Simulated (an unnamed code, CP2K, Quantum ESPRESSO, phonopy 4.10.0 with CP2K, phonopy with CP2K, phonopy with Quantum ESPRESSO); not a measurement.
# HfTe3Pb (Pm-3m): converging finite-displacement phonons, part 2 of 3

Aim: how the phonons of HfTe3Pb (Pm-3m) from displaced cells move with one setting.

Quantum ESPRESSO 7.5; DFT LDA, scalar-relativistic, plane waves, JTH PAW pseudopotentials (first level; the others are named where they enter).

So far, highest optical zone-centre mode (no LO-TO term) (cm⁻¹): step 5 (from forces to phonons, Quantum ESPRESSO LDA (own cell)) 202.

The structure was built from a prototype and need not be the compound's stable phase.

## 7. From forces to phonons, shift 0.02 Å

Level of this step: DFT LDA, Gaussian and plane waves, DZVP-MOLOPT-SR-GTH basis, GTH pseudopotentials (phonopy 4.10.0 with CP2K).

The input, phonons.py:

```python
import numpy as np
import phonopy

ph = phonopy.load('phonopy_disp.yaml', produce_fc=False, is_nac=False)
f = np.load('forces.npy')
ph.forces = f - f.mean(axis=1, keepdims=True)
ph.produce_force_constants()
ph.symmetrize_force_constants()
ph.run_qpoints([[0, 0, 0]])
print('THz', np.round(ph.qpoints.frequencies[0], 3))
ph.set_irreps([0, 0, 0], degeneracy_tolerance=0.05)
ph.show_irreps()
```

The run is started by

```
$ python phonons.py
```

The program printed:

```text
THz [-2.114 -2.114 -2.114 -1.855 -1.855 -1.855 -0.     0.     0.     0.524
  0.524  0.524  5.989  5.989  5.989]

-------------------------------
  Irreducible representations
-------------------------------
q-point: [0. 0. 0.]
Point group: m-3m
Point group at q-point: m-3m

Original rotation matrices:

     1         2         3         4         5         6
 --------  --------  --------  --------  --------  --------
  1  0  0  -1  0  0   0 -1  0   0  1  0  -1  0  0   1  0  0
  0  1  0   0 -1  0   1  0  0  -1  0  0   0 -1  0   0  1  0
  0  0  1   0  0 -1   0  0  1   0  0 -1   0  0  1   0  0 -1

     7         8         9        10        11        12
 --------  --------  --------  --------  --------  --------
[...]
13        14        15        16        17        18
 --------  --------  --------  --------  --------  --------
[...]
37        38        39        40        41        42
[...]
43        44        45        46        47        48
[...]
Transformation matrix:

 1.000  0.000  0.000
 0.000  1.000  0.000
[...]
C2        sgd       C3        S6        C4        S4
[...]
C3        S6        C2        sgd       C3        S6
[...]
C4        S4        C3        S6        C4        S4
[...]
C3        S6        C2        sgd       C3        S6
 --------  --------  --------  --------  --------  --------
[...]
C2        sgd       C3        S6        C4        S4
 --------  --------  --------  --------  --------  --------
[...]
0  0 -1   0  0  1   0  0 -1   0  0  1   0  0 -1   0  0  1
  0 -1  0   0  1  0  -1  0  0   1  0  0   0  1  0   0 -1  0

Character table:

  1 (  -2.114): T1u
    ( 3,   0.0) ( 3, 180.0) ( 1,   0.0) ( 1, 180.0) ( 1, 180.0) ( 1,   0.0)
    ( 1,   0.0) ( 1, 180.0) ( 1, 180.0) ( 1,   0.0) ( 1, 180.0) ( 1,   0.0)
    ( 1, 180.0) ( 1,   0.0) ( 1, 180.0) ( 1,   0.0) ( 0,   0.0) ( 0,   0.0)
[...]
4 (  -1.855): T2u
[...]
7 (  -0.000): T1u
[...]
10 (   0.524): T1u
[...]
13 (   5.989): T1u
[...]
( 0,   0.0) ( 0,   0.0) ( 1, 180.0) ( 1,   0.0) ( 0,   0.0) ( 0,   0.0)
    ( 1, 180.0) ( 1,   0.0) ( 0,   0.0) ( 0,   0.0) ( 1,   0.0) ( 1, 180.0)
```

The highest optical mode goes from 202.0 cm⁻¹ in the first run to 199.8 cm⁻¹ in the same cell.

## 8. Side by side: Quantum ESPRESSO LDA JTH PAW 40 (own cell) and CP2K LDA DZVP-MOLOPT-SR-GTH 800, shift 0.02 A

Both runs label their modes, so like is set beside like.

Numbers from this step:

```
root-mean-square difference : 24.92 cm⁻¹
largest difference          : 49.29 cm⁻¹
```

Optical modes, paired by symmetry label. Frequencies side by side, by row:

| q (reciprocal lattice) | mode | Quantum ESPRESSO LDA JTH PAW 40 (own cell) (cm⁻¹) | CP2K LDA DZVP-MOLOPT-SR-GTH 800, shift 0.02 A (cm⁻¹) |
| --- | --- | --- | --- |
| 0 0 0 | 1 | -75.55 | -70.51 |
| 0 0 0 | 2 | -75.55 | -70.51 |
| 0 0 0 | 3 | -75.55 | -70.51 |
| 0 0 0 | 4 | -66.75 | -61.86 |
| 0 0 0 | 5 | -66.75 | -61.86 |
| 0 0 0 | 6 | -66.75 | -61.86 |
| 0 0 0 | 7 | -31.82 | 17.47 |
| 0 0 0 | 8 | -31.82 | 17.47 |
| 0 0 0 | 9 | -31.82 | 17.47 |
| 0 0 0 | 13 | 202 | 199.8 |
| 0 0 0 | 14 | 202 | 199.8 |
| 0 0 0 | 15 | 202 | 199.8 |

The largest difference on the solved modes is 49.3 cm⁻¹, 24 % of the first level's highest frequency, on a mode that goes from 32i to 17 cm⁻¹.

## 9. Forces on displaced atoms, shift 0.001 Å

The input, forces.py:

```python
import os
import numpy as np
from ase.io import read, write
from ase.units import Rydberg
from ase.calculators.cp2k import CP2K
from glob import glob

INP = '''&FORCE_EVAL
 &DFT
  &XC
   &XC_FUNCTIONAL PADE
   &END
  &END
  &MGRID
   REL_CUTOFF 60
  &END
  &QS
   EPS_DEFAULT 1E-12
  &END
  &KPOINTS
   SCHEME MONKHORST-PACK 8 8 8
   GAMMA_CENTERED T
  &END
  &SCF
   EPS_SCF 2E-8
   SCF_GUESS ATOMIC
   ADDED_MOS 10
   &DIAGONALIZATION
   &END
   &MIXING
    METHOD BROYDEN_MIXING
    ALPHA 0.2
    NBUFFER 10
   &END
   &SMEAR
    METHOD FERMI_DIRAC
    ELECTRONIC_TEMPERATURE 1160
   &END
  &END
 &END
&END'''

def calculator(label):
    return CP2K(command='mpirun -n 4 cp2k.psmp -s', label=label, xc=None, basis_set='DZVP-MOLOPT-SR-GTH', basis_set_file='BASIS_MOLOPT',
                potential_file='GTH_POTENTIALS', pseudo_potential='GTH-PADE', cutoff=800 * Rydberg, max_scf=200,
                stress_tensor=False, print_level='MEDIUM', inp=INP)

forces = []
for name in sorted(glob('POSCAR-*')):
    atoms = read(name, format='vasp')
    atoms.calc = calculator(name.replace('POSCAR', 'disp'))
    forces.append(atoms.get_forces())
    print(name, 'energy', round(atoms.get_potential_energy(), 6), 'eV  largest force', round(float(abs(forces[-1]).max()), 5), 'eV/A', flush=True)
    atoms.calc.close()
np.save('forces.npy', np.array(forces))
```

The input, POSCAR:

```
Pb Hf Te
 1.0000000000000000
     5.4549397000000024    0.0000000000000000    0.0000000000000000
     0.0000000000000000    5.4549397000000024    0.0000000000000000
     0.0000000000000000    0.0000000000000000    5.4549397000000024
 Pb  Hf  Te 
   1   1   3
Direct
  0.0000000000000000  0.0000000000000000  0.0000000000000000
  0.4999999999999999  0.4999999999999999  0.4999999999999999
  0.4999999999999999  0.4999999999999999  0.0000000000000000
  0.4999999999999999  0.0000000000000000  0.4999999999999999
  0.0000000000000000  0.4999999999999999  0.4999999999999999
```

The input, displace.py:

```python
import phonopy
from phonopy.interface.calculator import read_crystal_structure, write_supercells_with_displacements

cell, info = read_crystal_structure('POSCAR', interface_mode='vasp')
ph = phonopy.Phonopy(cell, supercell_matrix=[1, 1, 1], primitive_matrix='P')
ph.generate_displacements(distance=0.001)
write_supercells_with_displacements('vasp', ph.supercell, ph.supercells_with_displacements)
ph.save('phonopy_disp.yaml')
print(len(ph.supercells_with_displacements), 'displaced supercells of', len(ph.supercell), 'atoms')
```

The run is started by

```
$ python displace.py
$ python forces.py
```

The program printed:

```text
POSCAR-001 energy -2121.288133 eV  largest force 0.00226 eV/A
POSCAR-002 energy -2121.288129 eV  largest force 0.00938 eV/A
POSCAR-003 energy -2121.288129 eV  largest force 0.00949 eV/A
```

The largest force components lie between 0.0023 and 0.0095 eV/Å; forces this small want a tight SCF.

## 10. From forces to phonons, shift 0.001 Å

phonons.py is that of step 7.

The run is started by

```
$ python phonons.py
```

The program printed:

```text
THz [-2.114 -2.114 -2.114 -1.855 -1.855 -1.855 -0.     0.     0.     0.535
  0.535  0.535  5.988  5.988  5.988]

-------------------------------
  Irreducible representations
-------------------------------
q-point: [0. 0. 0.]
Point group: m-3m
Point group at q-point: m-3m

Original rotation matrices:

     1         2         3         4         5         6
 --------  --------  --------  --------  --------  --------
  1  0  0  -1  0  0   0 -1  0   0  1  0  -1  0  0   1  0  0
  0  1  0   0 -1  0   1  0  0  -1  0  0   0 -1  0   0  1  0
  0  0  1   0  0 -1   0  0  1   0  0 -1   0  0  1   0  0 -1

     7         8         9        10        11        12
 --------  --------  --------  --------  --------  --------
[...]
13        14        15        16        17        18
 --------  --------  --------  --------  --------  --------
[...]
37        38        39        40        41        42
[...]
43        44        45        46        47        48
[...]
Transformation matrix:

 1.000  0.000  0.000
 0.000  1.000  0.000
[...]
C2        sgd       C3        S6        C4        S4
[...]
C3        S6        C2        sgd       C3        S6
[...]
C4        S4        C3        S6        C4        S4
[...]
C3        S6        C2        sgd       C3        S6
 --------  --------  --------  --------  --------  --------
[...]
C2        sgd       C3        S6        C4        S4
 --------  --------  --------  --------  --------  --------
[...]
0  0 -1   0  0  1   0  0 -1   0  0  1   0  0 -1   0  0  1
  0 -1  0   0  1  0  -1  0  0   1  0  0   0  1  0   0 -1  0

Character table:

  1 (  -2.114): T1u
    ( 3,   0.0) ( 3, 180.0) ( 1,   0.0) ( 1, 180.0) ( 1, 180.0) ( 1,   0.0)
    ( 1,   0.0) ( 1, 180.0) ( 1, 180.0) ( 1,   0.0) ( 1, 180.0) ( 1,   0.0)
    ( 1, 180.0) ( 1,   0.0) ( 1, 180.0) ( 1,   0.0) ( 0,   0.0) ( 0,   0.0)
[...]
4 (  -1.855): T2u
[...]
7 (   0.000): T1u
[...]
10 (   0.535): T1u
[...]
13 (   5.988): T1u
[...]
( 0,   0.0) ( 0,   0.0) ( 1, 180.0) ( 1,   0.0) ( 0,   0.0) ( 0,   0.0)
    ( 1, 180.0) ( 1,   0.0) ( 0,   0.0) ( 0,   0.0) ( 1,   0.0) ( 1, 180.0)
```

The highest optical mode goes from 202.0 cm⁻¹ in the first run to 199.7 cm⁻¹ in the same cell.

## 11. The two compared: Quantum ESPRESSO LDA JTH PAW 40 (own cell) and CP2K LDA DZVP-MOLOPT-SR-GTH 800, shift 0.001 A

Worked out from the results:

```yaml
root_mean_square_difference: 25.11 cm⁻¹
largest_difference: 49.67 cm⁻¹
```

Optical modes, paired by symmetry label. Frequencies side by side, by row:

| q (reciprocal lattice) | mode | Quantum ESPRESSO LDA JTH PAW 40 (own cell) (cm⁻¹) | CP2K LDA DZVP-MOLOPT-SR-GTH 800, shift 0.001 A (cm⁻¹) |
| --- | --- | --- | --- |
| 0 0 0 | 1 | -75.55 | -70.51 |
| 0 0 0 | 2 | -75.55 | -70.51 |
| 0 0 0 | 3 | -75.55 | -70.51 |
| 0 0 0 | 4 | -66.75 | -61.86 |
| 0 0 0 | 5 | -66.75 | -61.86 |
| 0 0 0 | 6 | -66.75 | -61.86 |
| 0 0 0 | 7 | -31.82 | 17.85 |
| 0 0 0 | 8 | -31.82 | 17.85 |
| 0 0 0 | 9 | -31.82 | 17.85 |
| 0 0 0 | 13 | 202 | 199.7 |
| 0 0 0 | 14 | 202 | 199.7 |
| 0 0 0 | 15 | 202 | 199.7 |

The largest difference on the solved modes is 49.7 cm⁻¹, 25 % of the first level's highest frequency, on a mode that goes from 32i to 18 cm⁻¹.

## 12. Forces on displaced atoms, shift 0.005 Å

forces.py is that of step 9.

POSCAR is that of step 9.

displace.py: that of step 9 with these lines changed.

```diff
@@ -5,3 +5,3 @@
 ph = phonopy.Phonopy(cell, supercell_matrix=[1, 1, 1], primitive_matrix='P')
-ph.generate_displacements(distance=0.001)
+ph.generate_displacements(distance=0.005)
 write_supercells_with_displacements('vasp', ph.supercell, ph.supercells_with_displacements)
```

The run is started by

```
$ python displace.py
$ python forces.py
```

The program printed:

```text
POSCAR-001 energy -2121.28816 eV  largest force 0.01128 eV/A
POSCAR-002 energy -2121.288048 eV  largest force 0.0469 eV/A
POSCAR-003 energy -2121.288055 eV  largest force 0.04744 eV/A
```

The largest force components lie between 0.011 and 0.047 eV/Å.

## 13. From forces to phonons, shift 0.005 Å

phonons.py is that of step 10.

The run is started by

```
$ python phonons.py
```

The program printed:

```text
THz [-2.114 -2.114 -2.114 -1.855 -1.855 -1.855 -0.     0.     0.     0.534
  0.534  0.534  5.988  5.988  5.988]

-------------------------------
  Irreducible representations
-------------------------------
q-point: [0. 0. 0.]
Point group: m-3m
Point group at q-point: m-3m

Original rotation matrices:

     1         2         3         4         5         6
 --------  --------  --------  --------  --------  --------
  1  0  0  -1  0  0   0 -1  0   0  1  0  -1  0  0   1  0  0
  0  1  0   0 -1  0   1  0  0  -1  0  0   0 -1  0   0  1  0
  0  0  1   0  0 -1   0  0  1   0  0 -1   0  0  1   0  0 -1

     7         8         9        10        11        12
 --------  --------  --------  --------  --------  --------
[...]
13        14        15        16        17        18
 --------  --------  --------  --------  --------  --------
[...]
37        38        39        40        41        42
[...]
43        44        45        46        47        48
[...]
Transformation matrix:

 1.000  0.000  0.000
 0.000  1.000  0.000
[...]
C2        sgd       C3        S6        C4        S4
[...]
C3        S6        C2        sgd       C3        S6
[...]
C4        S4        C3        S6        C4        S4
[...]
C3        S6        C2        sgd       C3        S6
 --------  --------  --------  --------  --------  --------
[...]
C2        sgd       C3        S6        C4        S4
 --------  --------  --------  --------  --------  --------
[...]
0  0 -1   0  0  1   0  0 -1   0  0  1   0  0 -1   0  0  1
  0 -1  0   0  1  0  -1  0  0   1  0  0   0  1  0   0 -1  0

Character table:

  1 (  -2.114): T1u
    ( 3,   0.0) ( 3, 180.0) ( 1,   0.0) ( 1, 180.0) ( 1, 180.0) ( 1,   0.0)
    ( 1,   0.0) ( 1, 180.0) ( 1, 180.0) ( 1,   0.0) ( 1, 180.0) ( 1,   0.0)
    ( 1, 180.0) ( 1,   0.0) ( 1, 180.0) ( 1,   0.0) ( 0,   0.0) ( 0,   0.0)
[...]
4 (  -1.855): T2u
[...]
7 (  -0.000): T1u
[...]
10 (   0.534): T1u
[...]
13 (   5.988): T1u
[...]
( 0,   0.0) ( 0,   0.0) ( 1, 180.0) ( 1,   0.0) ( 0,   0.0) ( 0,   0.0)
    ( 1, 180.0) ( 1,   0.0) ( 0,   0.0) ( 0,   0.0) ( 1,   0.0) ( 1, 180.0)
```

The highest optical mode goes from 202.0 cm⁻¹ in the first run to 199.7 cm⁻¹ in the same cell.

## 14. Side by side: Quantum ESPRESSO LDA JTH PAW 40 (own cell) and CP2K LDA DZVP-MOLOPT-SR-GTH 800, shift 0.005 A

Numbers from this step:

| Property | Result |
| --- | --- |
| root-mean-square difference | 25.09 cm⁻¹ |
| largest difference | 49.64 cm⁻¹ |

Optical modes, paired by symmetry label. Frequencies side by side, by row:

| q (reciprocal lattice) | mode | Quantum ESPRESSO LDA JTH PAW 40 (own cell) (cm⁻¹) | CP2K LDA DZVP-MOLOPT-SR-GTH 800, shift 0.005 A (cm⁻¹) |
| --- | --- | --- | --- |
| 0 0 0 | 1 | -75.55 | -70.51 |
| 0 0 0 | 2 | -75.55 | -70.51 |
| 0 0 0 | 3 | -75.55 | -70.51 |
| 0 0 0 | 4 | -66.75 | -61.86 |
| 0 0 0 | 5 | -66.75 | -61.86 |
| 0 0 0 | 6 | -66.75 | -61.86 |
| 0 0 0 | 7 | -31.82 | 17.82 |
| 0 0 0 | 8 | -31.82 | 17.82 |
| 0 0 0 | 9 | -31.82 | 17.82 |
| 0 0 0 | 13 | 202 | 199.7 |
| 0 0 0 | 14 | 202 | 199.7 |
| 0 0 0 | 15 | 202 | 199.7 |

The largest difference on the solved modes is 49.6 cm⁻¹, 25 % of the first level's highest frequency, on a mode that goes from 32i to 18 cm⁻¹.

## 15. Displaced cells, shift 0.05 Å

forces.py is that of step 12.

POSCAR is that of step 12.

displace.py: that of step 12 with these lines changed.

```diff
@@ -5,3 +5,3 @@
 ph = phonopy.Phonopy(cell, supercell_matrix=[1, 1, 1], primitive_matrix='P')
-ph.generate_displacements(distance=0.005)
+ph.generate_displacements(distance=0.05)
 write_supercells_with_displacements('vasp', ph.supercell, ph.supercells_with_displacements)
```

The run is started by

```
$ python displace.py
$ python forces.py
```

The program printed:

```text
POSCAR-001 energy -2121.29095 eV  largest force 0.11261 eV/A
POSCAR-002 energy -2121.27975 eV  largest force 0.4708 eV/A
POSCAR-003 energy -2121.280394 eV  largest force 0.47519 eV/A
```

The largest force components lie between 0.11 and 0.48 eV/Å.

## 16. From forces to phonons, shift 0.05 Å

phonons.py is that of step 13.

The run is started by

```
$ python phonons.py
```

The program printed:

```text
THz [-2.114 -2.114 -2.114 -1.855 -1.855 -1.855 -0.    -0.     0.     0.46
  0.46   0.46   5.994  5.994  5.994]

-------------------------------
  Irreducible representations
-------------------------------
q-point: [0. 0. 0.]
Point group: m-3m
Point group at q-point: m-3m

Original rotation matrices:

     1         2         3         4         5         6
 --------  --------  --------  --------  --------  --------
  1  0  0  -1  0  0   0 -1  0   0  1  0  -1  0  0   1  0  0
  0  1  0   0 -1  0   1  0  0  -1  0  0   0 -1  0   0  1  0
  0  0  1   0  0 -1   0  0  1   0  0 -1   0  0  1   0  0 -1

     7         8         9        10        11        12
 --------  --------  --------  --------  --------  --------
[...]
13        14        15        16        17        18
 --------  --------  --------  --------  --------  --------
[...]
37        38        39        40        41        42
[...]
43        44        45        46        47        48
[...]
Transformation matrix:

 1.000  0.000  0.000
 0.000  1.000  0.000
[...]
C2        sgd       C3        S6        C4        S4
[...]
C3        S6        C2        sgd       C3        S6
[...]
C4        S4        C3        S6        C4        S4
[...]
C3        S6        C2        sgd       C3        S6
 --------  --------  --------  --------  --------  --------
[...]
C2        sgd       C3        S6        C4        S4
 --------  --------  --------  --------  --------  --------
[...]
0  0 -1   0  0  1   0  0 -1   0  0  1   0  0 -1   0  0  1
  0 -1  0   0  1  0  -1  0  0   1  0  0   0  1  0   0 -1  0

Character table:

  1 (  -2.114): T1u
    ( 3,   0.0) ( 3, 180.0) ( 1,   0.0) ( 1, 180.0) ( 1, 180.0) ( 1,   0.0)
    ( 1,   0.0) ( 1, 180.0) ( 1, 180.0) ( 1,   0.0) ( 1, 180.0) ( 1,   0.0)
    ( 1, 180.0) ( 1,   0.0) ( 1, 180.0) ( 1,   0.0) ( 0,   0.0) ( 0,   0.0)
[...]
4 (  -1.855): T2u
[...]
7 (  -0.000): T1u
[...]
10 (   0.460): T1u
[...]
13 (   5.994): T1u
[...]
( 0,   0.0) ( 0,   0.0) ( 1, 180.0) ( 1,   0.0) ( 0,   0.0) ( 0,   0.0)
    ( 1, 180.0) ( 1,   0.0) ( 0,   0.0) ( 0,   0.0) ( 1,   0.0) ( 1, 180.0)
```

The highest optical mode goes from 202.0 cm⁻¹ in the first run to 199.9 cm⁻¹ in the same cell.

## 17. The two compared: Quantum ESPRESSO LDA JTH PAW 40 (own cell) and CP2K LDA DZVP-MOLOPT-SR-GTH 800, shift 0.05 A

Numbers from this step:

```yaml
root_mean_square_difference: 23.87 cm⁻¹
largest_difference: 47.17 cm⁻¹
```

Optical modes, paired by symmetry label. Frequencies side by side, by row:

| q (reciprocal lattice) | mode | Quantum ESPRESSO LDA JTH PAW 40 (own cell) (cm⁻¹) | CP2K LDA DZVP-MOLOPT-SR-GTH 800, shift 0.05 A (cm⁻¹) |
| --- | --- | --- | --- |
| 0 0 0 | 1 | -75.55 | -70.53 |
| 0 0 0 | 2 | -75.55 | -70.53 |
| 0 0 0 | 3 | -75.55 | -70.53 |
| 0 0 0 | 4 | -66.75 | -61.87 |
| 0 0 0 | 5 | -66.75 | -61.87 |
| 0 0 0 | 6 | -66.75 | -61.87 |
| 0 0 0 | 7 | -31.82 | 15.35 |
| 0 0 0 | 8 | -31.82 | 15.35 |
| 0 0 0 | 9 | -31.82 | 15.35 |
| 0 0 0 | 13 | 202 | 199.9 |
| 0 0 0 | 14 | 202 | 199.9 |
| 0 0 0 | 15 | 202 | 199.9 |

The largest difference on the solved modes is 47.2 cm⁻¹, 23 % of the first level's highest frequency, on a mode that goes from 32i to 15 cm⁻¹.

## 18. Displaced cells, shift 0.1 Å

forces.py is that of step 15.

POSCAR is that of step 15.

displace.py: that of step 15 with these lines changed.

```diff
@@ -5,3 +5,3 @@
 ph = phonopy.Phonopy(cell, supercell_matrix=[1, 1, 1], primitive_matrix='P')
-ph.generate_displacements(distance=0.05)
+ph.generate_displacements(distance=0.1)
 write_supercells_with_displacements('vasp', ph.supercell, ph.supercells_with_displacements)
```

The run is started by

```
$ python displace.py
$ python forces.py
```

The program printed:

```text
POSCAR-001 energy -2121.299374 eV  largest force 0.22415 eV/A
POSCAR-002 energy -2121.254662 eV  largest force 0.95601 eV/A
POSCAR-003 energy -2121.257117 eV  largest force 0.95543 eV/A
```

The largest force components lie between 0.22 and 0.96 eV/Å.

## 19. From forces to phonons, shift 0.1 Å

phonons.py is that of step 16.

The run is started by

```
$ python phonons.py
```

The program printed:

```text
THz [-2.116 -2.116 -2.116 -1.857 -1.857 -1.857 -0.     0.     0.     0.181
  0.181  0.181  6.017  6.017  6.017]

-------------------------------
  Irreducible representations
-------------------------------
q-point: [0. 0. 0.]
Point group: m-3m
Point group at q-point: m-3m

Original rotation matrices:

     1         2         3         4         5         6
 --------  --------  --------  --------  --------  --------
  1  0  0  -1  0  0   0 -1  0   0  1  0  -1  0  0   1  0  0
  0  1  0   0 -1  0   1  0  0  -1  0  0   0 -1  0   0  1  0
  0  0  1   0  0 -1   0  0  1   0  0 -1   0  0  1   0  0 -1

     7         8         9        10        11        12
 --------  --------  --------  --------  --------  --------
[...]
13        14        15        16        17        18
 --------  --------  --------  --------  --------  --------
[...]
37        38        39        40        41        42
[...]
43        44        45        46        47        48
[...]
Transformation matrix:

 1.000  0.000  0.000
 0.000  1.000  0.000
[...]
C2        sgd       C3        S6        C4        S4
[...]
C3        S6        C2        sgd       C3        S6
[...]
C4        S4        C3        S6        C4        S4
[...]
C3        S6        C2        sgd       C3        S6
 --------  --------  --------  --------  --------  --------
[...]
C2        sgd       C3        S6        C4        S4
 --------  --------  --------  --------  --------  --------
[...]
0  0 -1   0  0  1   0  0 -1   0  0  1   0  0 -1   0  0  1
  0 -1  0   0  1  0  -1  0  0   1  0  0   0  1  0   0 -1  0

Character table:

  1 (  -2.116): T1u
    ( 3,   0.0) ( 3, 180.0) ( 1,   0.0) ( 1, 180.0) ( 1, 180.0) ( 1,   0.0)
    ( 1,   0.0) ( 1, 180.0) ( 1, 180.0) ( 1,   0.0) ( 1, 180.0) ( 1,   0.0)
    ( 1, 180.0) ( 1,   0.0) ( 1, 180.0) ( 1,   0.0) ( 0,   0.0) ( 0,   0.0)
[...]
4 (  -1.857): T2u
[...]
7 (  -0.000): T1u
[...]
10 (   0.181): T1u
[...]
13 (   6.017): T1u
[...]
( 0,   0.0) ( 0,   0.0) ( 1, 180.0) ( 1,   0.0) ( 0,   0.0) ( 0,   0.0)
    ( 1, 180.0) ( 1,   0.0) ( 0,   0.0) ( 0,   0.0) ( 1,   0.0) ( 1, 180.0)
```

The highest optical mode goes from 202.0 cm⁻¹ in the first run to 200.7 cm⁻¹ in the same cell.

(Part 2 of 3 ends here.)

[Host names and launcher messages were left out of these logs when they were recorded.]

[Logs are printed without paths, hosts, clocks, repeated set-up lines and the standing remarks that a program may print on its own settings, such as how far it seeks lower states.]

[Hosts, paths, dates, database ids (printed as entryN), source tags and the programs' standing remarks are cut or masked in the printed files.]
